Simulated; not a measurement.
# Pt(110) / 5.0 Å vacuum / Pt(110): how fine must the k-mesh be?, part 2 of 2

How does the current of Pt(110) / 5.0 Å vacuum / Pt(110) move with the k-mesh?

unnamed code; plane-wave DFT, PBE, PAW files; density and current solved under bias between two reservoirs (Landauer), atoms on ideal sites.

So far. Step 4 (Transmission mesh of span 50 Å): The biased cycles converged, and the potential of a lead differs from one period to the next by at most 65 meV, more than the few hundredths of an eV wanted.

### Step 5. Transmission mesh of span 90 Å

This rung takes 11×8 points for the density and 34×24 for the transmission; the ladder names a rung by the width, 90 Å, that the transmission's count times the spacing of lattice rows has to reach.

Contents of input.yaml:

```yaml
crystal:
  lattice:
    - [2.7731313745, 0.0, 0.0]
    - [0.0, 3.9218, 0.0]
    - [0.0, 0.0, 63.3701019913]
  atoms:
    - { symbol: Pt, position: [0.0, 0.0, 0.1104621861] }
    - { symbol: Pt, position: [0.5, 0.5, 0.1323426257] }
    - { symbol: Pt, position: [0.0, 0.0, 0.1542230653] }
    - { symbol: Pt, position: [0.5, 0.5, 0.1761035048] }
    - { symbol: Pt, position: [0.0, 0.0, 0.1979839444] }
    - { symbol: Pt, position: [0.5, 0.5, 0.219864384] }
    - { symbol: Pt, position: [0.0, 0.0, 0.2417448235] }
    - { symbol: Pt, position: [0.5, 0.5, 0.2636252631] }
    - { symbol: Pt, position: [0.0, 0.0, 0.2855057027] }
    - { symbol: Pt, position: [0.5, 0.5, 0.3073861422] }
    - { symbol: Pt, position: [0.0, 0.0, 0.3292665818] }
    - { symbol: Pt, position: [0.5, 0.5, 0.3511470214] }
    - { symbol: Pt, position: [0.0, 0.0, 0.373027461] }
    - { symbol: Pt, position: [0.5, 0.5, 0.3949079005] }
    - { symbol: Pt, position: [0.0, 0.0, 0.4167883401] }
    - { symbol: Pt, position: [0.5, 0.5, 0.4386687797] }
    - { symbol: Pt, position: [0.0, 0.0, 0.4605492192] }
    - { symbol: Pt, position: [0.0, 0.0, 0.5394507808] }
    - { symbol: Pt, position: [0.5, 0.5, 0.5613312203] }
    - { symbol: Pt, position: [0.0, 0.0, 0.5832116599] }
    - { symbol: Pt, position: [0.5, 0.5, 0.6050920995] }
    - { symbol: Pt, position: [0.0, 0.0, 0.626972539] }
    - { symbol: Pt, position: [0.5, 0.5, 0.6488529786] }
    - { symbol: Pt, position: [0.0, 0.0, 0.6707334182] }
    - { symbol: Pt, position: [0.5, 0.5, 0.6926138578] }
    - { symbol: Pt, position: [0.0, 0.0, 0.7144942973] }
    - { symbol: Pt, position: [0.5, 0.5, 0.7363747369] }
    - { symbol: Pt, position: [0.0, 0.0, 0.7582551765] }
    - { symbol: Pt, position: [0.5, 0.5, 0.780135616] }
    - { symbol: Pt, position: [0.0, 0.0, 0.8020160556] }
    - { symbol: Pt, position: [0.5, 0.5, 0.8238964952] }
    - { symbol: Pt, position: [0.0, 0.0, 0.8457769347] }
    - { symbol: Pt, position: [0.5, 0.5, 0.8676573743] }
    - { symbol: Pt, position: [0.0, 0.0, 0.8895378139] }
kpoints:
  mp_grid: { grid: [11, 8, 1] }
hamiltonian:
  xc: pbe
scf:
  occupations: { method: fermi_dirac, width: 0.1 }
  max_iter: 80
output:
  current_voltage:
    leads: [[7, 9], [24, 26]]
    bias: [0.5]
    kmesh: [34, 24]
    de: 0.036
    electrode_ends: [16, 17]
  write_potential: true
  write_density: true
  volumetric_format: npy
```

Launch:

```console
$ dft run input.yaml --threads 4 --pin off --max-ram 15360MiB --backend cpu --events-out ev --progress --plain --runs-dir out
```

Numbers of over 12 decimals in the logs are rounded to 6 here.

Output:

```text
Engine: dft, aarch64-unknown-linux-gnu
Pseudopotentials: kind: paw
Pseudopotential: Pt, paw, valence charge 18, recommended cutoff 420 eV (normal), Pt.paw
Functional definition: PBE
  parameter kappa = 0.804
  parameter beta = 0.066725
  exchange = pbe_x(kappa = kappa, mu = beta*pi^2/3)
  correlation = pbe_c(beta = beta)
Crystal: 34 atoms, lattice volume = 689.192 Å³
Basis set: ecut = 420 eV, 13455 PW (Γ)
Bands: 368, of which v1, the nominal top of the filled ones, is band 306 counted from 1 (305 counted from 0)
Symmetry: 8 space group operations
Space group: Pmmm (ITA 47), of the structure as read, at distance tolerance 8.8e-5 Å
k-points: 30 of 88
Non-local potential: Pt, projectors of the file, l = 0: 3, l = 1: 2, l = 2: 2, l = 3: 1
PAW form: soft (Blöchl's): semilocal exchange-correlation on the pseudo side does not see the compensation charge
PAW one-centre angular grid: Pt, 590 points (default); XC on 64 Gauss nodes
Initial density: superposition of atomic densities (neutral atoms: chi_scale 0, normalization atom), corrected by the library's trained network
Initial wavefunctions: pseudopotential atomic-orbital guess
Functional: x = pbe(κ = 0.804, μ = 0.219515), c = pbe(β = 0.066725)
SCF iter   1: F=—  HF=-425778.290081 eV  |F-HF|=—  |Δ(HF+E_count)|=         —  Δρ=2.03e-2  dr2=1.13e2  ethr=1.77e-3  ⟨swp⟩=6.9  Hψ=41523  notcnv=0  defer=616
preconditioner: auto → LDOS  [metal: Δε(μ)=0.001 eV  Ē_g=8.078 eV  σ=0.100 eV  W_gap=0.00  n_scr=196 (ndim 8)  ℏωp=26.1 eV  f_vac=0.226  D(μ)=56.96/eV (n_scr^D=652)  β→1.0]
SCF iter   2: F=—  HF=-425777.765844 eV  |F-HF|=—  |Δ(HF+E_count)|=   5.24e-1  Δρ=3.81e-3  dr2=8.11e-1  ethr=1.77e-3  ⟨swp⟩=1.7  Hψ=12821  notcnv=0  defer=842
SCF iter   3: F=—  HF=-425777.775380 eV  |F-HF|=—  |Δ(HF+E_count)|=   9.54e-3  Δρ=1.66e-3  dr2=7.09e-2  ethr=1.33e-4  ⟨swp⟩=2.0  Hψ=11896  notcnv=0  defer=936
SCF iter   4: F=—  HF=-425777.771742 eV  |F-HF|=—  |Δ(HF+E_count)|=   3.64e-3  Δρ=6.17e-4  dr2=1.19e-2  ethr=1.16e-5  ⟨swp⟩=2.0  Hψ=13423  notcnv=0  defer=936
SCF iter   5: F=—  HF=-425777.771635 eV  |F-HF|=—  |Δ(HF+E_count)|=   1.07e-4  Δρ=2.60e-4  dr2=1.70e-3  ethr=1.94e-6  ⟨swp⟩=1.8  Hψ=12553  notcnv=0  defer=936
SCF iter   6: F=—  HF=-425777.771554 eV  |F-HF|=—  |Δ(HF+E_count)|=   8.11e-5  Δρ=1.13e-4  dr2=2.26e-4  ethr=2.78e-7  ⟨swp⟩=2.0  Hψ=14724  notcnv=0  defer=936
SCF iter   7: F=—  HF=-425777.771528 eV  |F-HF|=—  |Δ(HF+E_count)|=   2.54e-5  Δρ=4.64e-5  dr2=5.18e-5  ethr=3.69e-8  ⟨swp⟩=2.0  Hψ=14984  notcnv=0  defer=936
SCF iter   8: F=—  HF=-425777.773041 eV  |F-HF|=—  |Δ(HF+E_count)|=   1.51e-3  Δρ=2.11e-5  dr2=1.28e-5  ethr=8.46e-9  ⟨swp⟩=2.1  Hψ=15736  notcnv=0  defer=909
SCF iter   9: F=—  HF=-425777.773040 eV  |F-HF|=—  |Δ(HF+E_count)|=   4.36e-7  Δρ=7.03e-6  dr2=1.64e-6  ethr=2.10e-9  ⟨swp⟩=2.0  Hψ=14171  notcnv=0  defer=909
SCF iter  10: F=—  HF=-425777.773040 eV  |F-HF|=—  |Δ(HF+E_count)|=   1.09e-7  Δρ=3.45e-6  dr2=2.63e-7  ethr=2.68e-10  ⟨swp⟩=2.0  Hψ=14906  notcnv=0  defer=909
SCF iter  11: F=-425777.773040 eV  HF=-425777.773040 eV  |F-HF|=6.31e-8  |Δ(HF+E_count)|=   3.70e-8  Δρ=1.31e-6  dr2=6.60e-8  ethr=1.63e-11  ⟨swp⟩=12.2  Hψ=43841  notcnv=0
SCF 1 converged in 11 iterations: F = -425777.773040 eV  dr2 = 6.60e-8
[...]
bias +0 V, iteration  1: dr2 2.67e-1 eV, mean Fermi level 16.0178 eV
bias +0 V, iteration  2: dr2 8.21e-3 eV, mean Fermi level 16.0173 eV
bias +0 V, iteration  3: dr2 5.93e-3 eV, mean Fermi level 16.0200 eV
bias +0 V, iteration  4: dr2 5.00e-4 eV, mean Fermi level 16.0195 eV
bias +0 V, iteration  5: dr2 1.27e-4 eV, mean Fermi level 16.0198 eV
bias +0 V, iteration  6: dr2 1.50e-5 eV, mean Fermi level 16.0196 eV
bias +0 V, iteration  7: dr2 2.68e-6 eV, mean Fermi level 16.0197 eV
bias +0 V, iteration  8: dr2 2.81e-7 eV, mean Fermi level 16.0196 eV
[...]
bias +0.5 V, iteration  8: dr2 2.81e-5 eV, mean Fermi level 16.0201 eV
bias +0.5 V, iteration  9: dr2 8.77e-7 eV, mean Fermi level 16.0202 eV
bias +0.5 V, iteration 10: dr2 1.21e-7 eV, mean Fermi level 16.0201 eV
bias +0.5 V, iteration 11: dr2 1.88e-8 eV, mean Fermi level 16.0201 eV
transmission: 1032 of 10296 steps passed
transmission: 2060 of 10296 steps passed
[...]
transmission: 8237 of 10296 steps passed
WARN: the run was ended behind the SCF: a stop after 8272 completed steps of the transmission. The result of record stands; what else was asked for is given out only as far as it was finished by then, or is formed of that. The run will not end as completed
SCF converged after 11 iterations
Free energy (F): -425777.773040 eV
Harris-Foulkes:  -425777.773040 eV  (|F-HF|=6.31e-8)
Internal energy: -425775.843451 eV  (E = F + TS)
E sigma→0 (E₀):  -425776.808246 eV
Entropy (-TS):   -1.929589 eV (-56.753 meV/atom)
Fermi energy:    16.013668 eV
--- Per-component energies (eV) ---
  E_band       = -8802.105688
  E_kinetic    = 21688.500683
  E_local      = -1089123.496674  (includes V_loc(G=0)·N_el)
  E_nonlocal   = 6798.722749
  E_hartree    = 535970.435608
  E_xc         = -8900.407283
  E_vxc        = -10296.039099  (∫ρ·V_xc dr)
  E_paw        = -321437.763731  (= ΣΔE_a)
  E_vpaw       = -9810.637982  (= ΣTr[D̂ρ^β])
  E_aug_tail   = 0.006850  (compensation charges beyond the density's cutoff)
  E_ewald      = 429228.158348
  E_smearing   = -1.929589  (= −TS)
  E_closure    = 0.000000  (closes the sum)
  Σ components = -425777.773040   (vs F -425777.773040, Δ=0.00e0)
--- Band table (eV; the first three rows and the last of 30) ---
  k-point 0: bands = [... 302 lower, 15.6567, 15.7919, 15.8765, 15.8766, 15.8806, 15.8812, 15.9912, 15.9914, ... 58 higher]
  k-point 1: bands = [... 302 lower, 15.7658, 15.7664, 15.7935, 15.7936, 15.9365, 15.9369, 15.9803, 15.9845, ... 58 higher]
  k-point 2: bands = [... 302 lower, 15.6487, 15.6686, 15.8204, 15.8207, 15.8372, 15.8494, 15.8621, 15.8624, ... 58 higher]
  k-point 29: bands = [... 302 lower, 16.3582, 16.3583, 16.3658, 16.3710, 16.4087, 16.4178, 16.4936, 16.4974, ... 58 higher]
Error: SIGTERM received: cancelled by the caller after 8272 completed steps of the transmission, in an analysis behind the self-consistent cycle: that cycle's result was reported, and what else the deck asks for behind it is given out only as far as it was finished by then, or is formed of that: a resume of the run directory makes the rest
```

It took 82 min on 4 threads of Arm Neoverse V1, shared host; peak memory 9.9 GiB.

The run was cut off at the time limit after its SCF loop had closed; no result of it is taken.

The program's message: “Error: SIGTERM received: cancelled by the caller after 8272 completed steps of the transmission, in an analysis behind the self-consistent cycle: that cycle's result was reported, and what else the de …”

### Step 6. The ladder

This step: plane-wave DFT, PBE, PAW files; density and current solved under bias between two reservoirs (Landauer), atoms on ideal sites; current against the mesh across the current.

The current at 0.5 V by span of the transmission's mesh:

```csv
span of the transmission's mesh (Å),current at 0.5 V (μA)
12.0,3.39
25.0,3.29
50.0,3.31
```

Table of conductance at 0 V by span of the transmission's mesh:

```csv
span of the transmission's mesh (Å),conductance at 0 V (S/m²)
12.0,7.6e13
25.0,8.1e13
50.0,8.4e13
```

### Step 7. Results

| Quantity | Value |
| --- | --- |
| current at 0.5 V, least span asked of the mesh across the current 50 Å | 3.311 µA |

**Reading.** Over the ladder the current at 0.5 V spans 2.9 %. Against the dearest finished run (32 min), the cheapest (9.8 min) is 2.2 % off in the current and the next-dearest (21 min) 0.66 %. The dearest run is a reference, not a converged limit. On every other k-point the current of the dearest run differs by up to 0.53 % (at 0.5 V), a sign, though no proof, that the mesh serves. The drop across the junction at 0.5 V runs from 0.492 to 0.494 V, and the leads' misfit from 65 to 65 meV. Spin-orbit coupling is left out, which matters for Pt.

[Logs are printed without paths, hosts, clocks, repeated set-up lines and the standing remarks that a program may print on its own settings, such as how far it seeks lower states.]

[Hosts, paths, dates, database ids (printed as entryN), source tags and the programs' standing remarks are cut or masked in the printed files.]
